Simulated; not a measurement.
# CaVO3/CaTiO3/Rh: conductance for both polarities, part 5 of 6

Aim: does the conductance of CaVO3/CaTiO3/Rh change when the barrier's polarity is reversed? The lower electrode is CaVO3 perovskite(001), the upper one Rh fcc(001) sqrt2 x sqrt2; the barrier is CaTiO3 perovskite(001) (TiO2 and TiO2 faces). In the first transport cell, after relaxation, the nearest pair of electrode and barrier is O–Ti at 2.34 Å, along the normal, at the lower face and Rh–O at 2.24 Å, along the normal, at the upper one. A cell of one octahedron a layer forbids their tilts. All share a net of side 3.81 Å, which strains the lower electrode by +0.0 %, the upper one by -0.5 % and the barrier by -2.1 %, against typed lattice constants near PBE's. The first steps treat the bulk electrodes alone.

PBE DFT, plane waves, PAW files (the session's first sound run).

So far, transmission at the Fermi level (a spin, zone mean): step 5 (T(E) of the junction, polarity started up, gap between the electrodes 28.95 Å) 3.8e-10; step 6 (conductance on a fine mesh, polarity started up, gap between the electrodes …) 1.7e-10; step 8 (the open system: T(E), polarity started down, gap between the electrodes 29.46 Å) 6.0e-9. Also conductance of the lead as this run defines it (G₀): step 6 0.919.

The structure was built from a prototype and need not be the compound's stable phase.

### 9. Conductance, polarity started down, gap between the electrodes 29.46 Å

Level of this step: PBE DFT, plane waves, PAW files; ballistic transmission by layer matching between semi-infinite leads.

The conductance of the changed junction, on the mesh and energies of the first conductance run.

File input.yaml:

```yaml
crystal:
  lattice:
    - [3.81, 0.0, 0.0]
    - [0.0, 3.81, 0.0]
    - [0.0, 0.0, 81.513025185]
  atoms:
    - { symbol: O, position: [0.5, 0.5, 0.085875846] }
    - { symbol: Ca, position: [0.0, 0.0, 0.085875846] }
    - { symbol: O, position: [0.5, 0.0, 0.1091087283] }
    - { symbol: O, position: [0.0, 0.5, 0.1091087283] }
    - { symbol: V, position: [0.5, 0.5, 0.1091087283] }
    - { symbol: O, position: [0.5, 0.5, 0.1323416107] }
    - { symbol: Ca, position: [0.0, 0.0, 0.1323416107] }
    - { symbol: O, position: [0.5, 0.0, 0.155574493] }
    - { symbol: O, position: [0.0, 0.5, 0.155574493] }
    - { symbol: V, position: [0.5, 0.5, 0.155574493] }
    - { symbol: O, position: [0.5, 0.5, 0.1788073753] }
    - { symbol: Ca, position: [0.0, 0.0, 0.1788073753] }
    - { symbol: O, position: [0.5, 0.0, 0.2020402576] }
    - { symbol: O, position: [0.0, 0.5, 0.2020402576] }
    - { symbol: V, position: [0.5, 0.5, 0.2020402576] }
    - { symbol: O, position: [0.5, 0.5, 0.2252731399] }
    - { symbol: Ca, position: [0.0, 0.0, 0.2252731399] }
    - { symbol: O, position: [0.5, 0.0, 0.2485060222] }
    - { symbol: O, position: [0.0, 0.5, 0.2485060222] }
    - { symbol: V, position: [0.5, 0.5, 0.2485060222] }
    - { symbol: O, position: [0.5, 0.5, 0.2717389045] }
    - { symbol: Ca, position: [0.0, 0.0, 0.2717389045] }
    - { symbol: O, position: [0.5, 0.0, 0.2949717868] }
    - { symbol: O, position: [0.0, 0.5, 0.2949717868] }
    - { symbol: V, position: [0.5, 0.5, 0.2949717868] }
    - { symbol: O, position: [0.5, 0.5, 0.3195447503] }
    - { symbol: Ca, position: [0.0, 0.0, 0.3139766796] }
    - { symbol: O, position: [0.5, 0.0, 0.3457024754] }
    - { symbol: O, position: [0.0, 0.5, 0.3457024754] }
    - { symbol: Ti, position: [0.5, 0.5, 0.3420061802] }
    - { symbol: O, position: [0.5, 0.5, 0.3701973476] }
    - { symbol: Ca, position: [0.0, 0.0, 0.3641702165] }
    - { symbol: O, position: [0.5, 0.0, 0.3965292013] }
    - { symbol: O, position: [0.0, 0.5, 0.3965292013] }
    - { symbol: Ti, position: [0.5, 0.5, 0.3923734254] }
    - { symbol: O, position: [0.5, 0.5, 0.4213354903] }
    - { symbol: Ca, position: [0.0, 0.0, 0.4148579466] }
    - { symbol: O, position: [0.5, 0.0, 0.4477408129] }
    - { symbol: O, position: [0.0, 0.5, 0.4477408129] }
    - { symbol: Ti, position: [0.5, 0.5, 0.4434158077] }
    - { symbol: O, position: [0.5, 0.5, 0.4726728987] }
    - { symbol: Ca, position: [0.0, 0.0, 0.4659976456] }
    - { symbol: O, position: [0.5, 0.0, 0.4991062741] }
    - { symbol: O, position: [0.0, 0.5, 0.4991062741] }
    - { symbol: Ti, position: [0.5, 0.5, 0.4947118465] }
    - { symbol: O, position: [0.5, 0.5, 0.5241047286] }
    - { symbol: Ca, position: [0.0, 0.0, 0.5173347683] }
    - { symbol: O, position: [0.5, 0.0, 0.5505373611] }
    - { symbol: O, position: [0.0, 0.5, 0.5505373611] }
    - { symbol: Ti, position: [0.5, 0.5, 0.5461258935] }
    - { symbol: O, position: [0.5, 0.5, 0.5755447349] }
    - { symbol: Ca, position: [0.0, 0.0, 0.5687672251] }
    - { symbol: O, position: [0.5, 0.0, 0.6020265456] }
    - { symbol: O, position: [0.0, 0.5, 0.6020265456] }
    - { symbol: Ti, position: [0.5, 0.5, 0.5975793426] }
    - { symbol: O, position: [0.5, 0.5, 0.6268916785] }
    - { symbol: Ca, position: [0.0, 0.0, 0.620281619] }
    - { symbol: O, position: [0.5, 0.0, 0.6530219081] }
    - { symbol: O, position: [0.0, 0.5, 0.6530219081] }
    - { symbol: Ti, position: [0.5, 0.5, 0.6489605275] }
    - { symbol: Rh, position: [0.5, 0.0, 0.6782306375] }
    - { symbol: Rh, position: [0.0, 0.5, 0.6782306375] }
    - { symbol: Rh, position: [0.0, 0.0, 0.7014738203] }
    - { symbol: Rh, position: [0.5, 0.5, 0.7014738203] }
    - { symbol: Rh, position: [0.5, 0.0, 0.7251016352] }
    - { symbol: Rh, position: [0.0, 0.5, 0.7251016352] }
    - { symbol: Rh, position: [0.0, 0.0, 0.74872945] }
    - { symbol: Rh, position: [0.5, 0.5, 0.74872945] }
    - { symbol: Rh, position: [0.5, 0.0, 0.7723572649] }
    - { symbol: Rh, position: [0.0, 0.5, 0.7723572649] }
    - { symbol: Rh, position: [0.0, 0.0, 0.7959850797] }
    - { symbol: Rh, position: [0.5, 0.5, 0.7959850797] }
    - { symbol: Rh, position: [0.5, 0.0, 0.8196128946] }
    - { symbol: Rh, position: [0.0, 0.5, 0.8196128946] }
    - { symbol: Rh, position: [0.0, 0.0, 0.8432407094] }
    - { symbol: Rh, position: [0.5, 0.5, 0.8432407094] }
    - { symbol: Rh, position: [0.5, 0.0, 0.8668685243] }
    - { symbol: Rh, position: [0.0, 0.5, 0.8668685243] }
    - { symbol: Rh, position: [0.0, 0.0, 0.8904963391] }
    - { symbol: Rh, position: [0.5, 0.5, 0.8904963391] }
    - { symbol: Rh, position: [0.5, 0.0, 0.914124154] }
    - { symbol: Rh, position: [0.0, 0.5, 0.914124154] }
kpoints:
  mp_grid: { grid: [8, 8, 1] }
scf:
  occupations: { method: fermi_dirac, width: 0.1 }
  max_iter: 150
hamiltonian:
  xc: pbe
output:
  transmission:
    kmesh: [20, 20]
    e_range: [-0.26, 0.27]
    de: 0.0375
    leads: [[10, 15], [70, 72]]
```

Started as:

```
> dft run input.yaml --threads 8 --pin off --max-ram 40960MiB --backend cuda --events-out ev --progress --plain --runs-dir out
```

Numbers of over 12 decimals in the logs are rounded to 6 here.

Output:

```text
[...]
Crystal: 82 atoms, lattice volume = 1183.251 Å³
Basis set: ecut = 420 eV, 23105 PW (Γ)
Bands: 516, of which v1, the nominal top of the filled ones, is band 430 counted from 1 (429 counted from 0)
Symmetry: 8 space group operations
[...]
k-points: 15 of 64
[...]
SCF iter   1: F=—  HF=-215241.069757 eV  |F-HF|=—  |Δ(HF+E_count)|=         —  Δρ=6.74e-2  dr2=4.59e3  ethr=1.77e-3  ⟨swp⟩=9.2  Hψ=34633  notcnv=0  defer=133
[...]
SCF iter   6: F=—  HF=-215235.678718 eV  |F-HF|=—  |Δ(HF+E_count)|=   6.36e-2  Δρ=6.40e-3  dr2=2.66e1  ethr=1.77e-3  ⟨swp⟩=1.0  Hψ=7651  notcnv=0  defer=106
[...]
SCF iter  20: F=—  HF=-215235.482871 eV  |F-HF|=—  |Δ(HF+E_count)|=   2.49e-8  Δρ=3.28e-6  dr2=8.10e-7  ethr=3.24e-10  ⟨swp⟩=2.0  Hψ=8730  notcnv=0  defer=173
[...]
SCF iter  22: F=-215235.482871 eV  HF=-215235.482871 eV  |F-HF|=5.31e-8  |Δ(HF+E_count)|=   1.75e-9  Δρ=9.34e-7  dr2=5.65e-8  ethr=1.16e-11  ⟨swp⟩=14.3  Hψ=28684  notcnv=0
SCF 1 converged in 22 iterations: F = -215235.482871 eV  dr2 = 5.65e-8
[...]
transmission: 800 of 5280 steps passed
transmission: 1066 of 5280 steps passed
[...]
SCF converged after 22 iterations
[...]
--- Transmission ---
  basis      : 129 plane waves across, 80 finite elements along
  points     : 66, standing for a mesh of 20 x 20
  on the GPU : 66 of these points
[...]
filled         : 38.8 meV over the level at which it is neutral
    channels       : 9.200000e-1 a spin
[...]
slowest decay  : 0.1802 /Å at (0.2500, 0.2500)
[...]
filled         : 9.1 meV under the level at which it is neutral
    channels       : 4.470000e0 a spin
[...]
junction   : crystal 0 to crystal 1, 18.11 to 64.62 Å
    transmission   : 4.197343e-9 a spin
[...]
resistance     : 3.1696e5 Ω µm² beyond half of each lead's own
```

Elapsed: 48 s, on 1 × NVIDIA GB200 with 8 threads of Arm Neoverse V2, shared host; peak memory 2.3 GiB; 5.3 min of CPU time.

This step gave:

```yaml
transmission_at_the_fermi_level_a_spin_zone_mean: 4.20e-9
channels_of_the_lower_lead: 0.92
channels_of_the_upper_lead: 4.47
ballistic_conductance_of_the_lower_lead: 4.91e14 S/m²
junction_conductance: 3155000 S/m²
error_estimates_by_source_in_the_log_s_order: 11.6, 274753, 29, 97.3, 9.4 %
resistance_area_product_beyond_the_leads: 316960 Ω um²
```

One spin. The transmission, zone mean by energy, zero at the Fermi level:

```
energy (eV)  transmission, zone mean
     -0.260                   1.0e-9
     -0.223                   1.4e-9
     -0.185                   1.6e-9
     -0.147                   5.9e-9
     -0.110                   5.2e-9
     -0.072                   5.7e-9
     -0.035                   3.6e-9
      0.003                   4.2e-9
      0.040                   5.3e-9
      0.077                   6.4e-9
      0.115                   6.4e-9
      0.152                   1.6e-8
      0.190                   1.8e-8
      0.228                   2.0e-8
      0.265                   2.9e-8
```

One spin. The open channels, zone mean by energy, zero at the Fermi level:

```
energy (eV)  lower lead  upper lead
     -0.260         0.7         4.2
     -0.223        0.72        4.27
     -0.185        0.72        4.24
     -0.147        0.88        4.24
     -0.110        0.91        4.19
     -0.072        0.92        4.27
     -0.035         0.9        4.31
      0.003        0.92        4.47
      0.040        0.92        4.51
      0.077        0.93        4.55
      0.115        0.94        4.61
      0.152        1.14        4.63
      0.190        1.12        4.74
      0.228        1.13        4.72
      0.265        1.12        4.78
```

Transmission over k1 and k2. At 0.0025 eV from the Fermi level; zeros and values more than six decades under the largest are shown at that floor.

log10 of the mean of each cell; the least values stand at a floor. Values, 12 rows by 16 columns:
```
-13.4 -13.4 -13.4 -13.4  -8.5  -7.9  -8.5  -9.8 -11.5  -9.5  -8.4  -7.8 -13.4 -13.4 -13.4 -13.4
-13.4 -13.4 -13.4 -13.4  -8.6  -8.1  -8.5  -9.3 -10.3  -9.1  -8.5  -8.0 -13.4 -13.4 -13.4 -13.4
-13.4 -13.4 -13.4 -13.4  -8.6  -7.8  -8.0  -9.3 -10.5  -9.1  -7.9  -7.9 -13.4 -13.4 -13.4 -13.4
 -7.7  -7.9  -8.1  -8.0  -7.7  -7.6  -8.0  -8.4  -8.7  -8.4  -8.0  -7.6  -7.8  -8.0  -8.1  -7.9
 -9.2  -8.7  -8.7  -8.9  -8.1  -8.2  -8.5  -9.1  -9.4  -9.0  -8.4  -8.1  -8.2  -8.8  -8.6  -8.8
-11.2 -11.2 -10.1 -10.0  -9.2  -8.6  -9.2 -10.2 -10.9  -9.9  -9.1  -8.6 -10.3  -9.9 -10.2 -11.3
-10.3  -9.5  -9.1  -9.3  -8.7  -8.4  -8.8  -9.7 -10.0  -9.5  -8.7  -8.3  -9.0  -9.2  -9.1  -9.7
 -8.1  -8.1  -8.2  -8.3  -7.7  -7.8  -8.2  -8.6  -8.9  -8.5  -8.1  -7.7  -7.7  -8.3  -8.2  -8.1
 -7.9  -8.2  -8.4  -8.3  -8.1  -7.6  -7.9  -8.7  -8.9  -8.6  -7.7  -7.6  -8.4  -8.3  -8.4  -8.1
-13.4 -13.4 -13.4 -13.4  -8.6  -8.0  -8.7  -9.4 -10.2  -9.2  -8.6  -8.0 -13.4 -13.4 -13.4 -13.4
-13.4 -13.4 -13.4 -13.4  -8.6  -8.0  -8.5  -9.5 -10.8  -9.2  -8.4  -8.0 -13.4 -13.4 -13.4 -13.4
-13.4 -13.4 -13.4 -13.4  -8.2  -7.7  -8.8 -10.5 -11.5 -10.3  -8.6  -7.6 -13.4 -13.4 -13.4 -13.4
```
Columns: k1 (b1) from -0.5 to 0.45; rows upwards: k2 (b2) from -0.5 to 0.45.

G = 3.2e6 S/m² (1/G = 3.2e5 Ω µm²), 35 times the step before of this kind. Apart from band edges and resonances, the largest error estimate is 97 %, from the leads' potential steps. For edges and narrow resonances that could lie between the energies solved the program puts 2.7e5 %, while dropping every other energy moves G by 12 %. In the worse lead the potential repeats within 56 meV, which the program flags as too much for a lead, so G carries that doubt.

### 10. Electroresistance

This step: Tunnel electroresistance (G_up - G_down) / G_down from the conductances of both polarities, PBE DFT, plane waves, PAW files.

No new run: the two polarities are divided.

Numbers from this step:

```
conductance, first polarity (S/m²)  : 89563
conductance, second polarity (S/m²) : 3155000
electroresistance                   : -97 %
```

The two conductances carry error estimates of up to 96 % and 97 %, and more for resonances between the energies solved, which the ratio inherits.

(Part 5 of 6 ends here.)

[Logs are printed without paths, hosts, clocks, repeated set-up lines and the standing remarks that a program may print on its own settings, such as how far it seeks lower states.]

[Hosts, paths, dates, database ids (printed as entryN), source tags and the programs' standing remarks are cut or masked in the printed files.]
